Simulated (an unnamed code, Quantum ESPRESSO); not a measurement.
# 2H-MoSe2, 1 layer: the energy at a withheld member of a series

**Set-up.** Quantum ESPRESSO 7.5, PBE, GBRV ultrasoft. Cell and atoms are first relaxed; each strained cell is then held and the atoms relax in it. A periodic run with 15 Å of vacuum in the starting cell gives the vacuum levels, and bands follow along a path. The bands are repeated with spin-orbit coupling and fully relativistic files. The series steps biaxial strain. Energies count from the lowest.

```
biaxial strain  energy (eV)
          -4 %       0.1398
          -3 %       0.0770
          -2 %       0.0336
          -1 %       0.0083
           1 %       0.0076
           2 %       0.0304
           3 %       0.0674
           4 %       0.1178
```

**Question.** What is the energy at 0 %?

**Worked estimate.** The rows at -1 % and 1 % give a slope of (0.0076 − (0.0083))/(1 − (−1)) = −0.00035, so a straight line gives 0.0080 eV. A parabola through these and the row at -2 % gives −0.0004 eV.

**Check.** 0.0000 eV. The line misses by +0.0080 and the parabola by −0.0004 eV. The parabola does better.

Caveats: Semilocal gaps are too small; the 1×1 cell can't ripple over many cells under compression as a free sheet would. These values are without spin-orbit coupling.

Measured cost of this study's runs, whether or not they are used above (MoSe2, 3 atoms), all on 4 MPI ranks of Arm Neoverse V1, shared host:

| program | run | level | k-mesh | cutoff | runs | wall time |
| --- | --- | --- | --- | --- | --- | --- |
| Quantum ESPRESSO's pw.x | relaxation of atoms | PBE | 12×12×1 | 50 Ry | 9 | 21 to 76 s each |
| Quantum ESPRESSO's pw.x | SCF | PBE | 12×12×1 | 40 Ry | 9 | 11 to 14 s each |
| Quantum ESPRESSO's pp.x | post-processing | PBE | – | – | 9 | 0.92 to 0.96 s each |
| Quantum ESPRESSO's pw.x | bands at fixed density | PBE | – | 40 Ry | 9 | 20 to 28 s each |
| Quantum ESPRESSO's pw.x | SCF | PBE, spin-orbit | 6×6×1 | 78 Ry | 9 | 56 to 73 s each |
| Quantum ESPRESSO's pw.x | bands at fixed density | PBE, spin-orbit | – | 78 Ry | 9 | 2.4 to 2.7 min each |

Each time is that of one step. Some steps read the files of earlier runs, which need not all be listed here.

[Logs are printed without paths, hosts, clocks, repeated set-up lines and the standing remarks that a program may print on its own settings, such as how far it seeks lower states.]
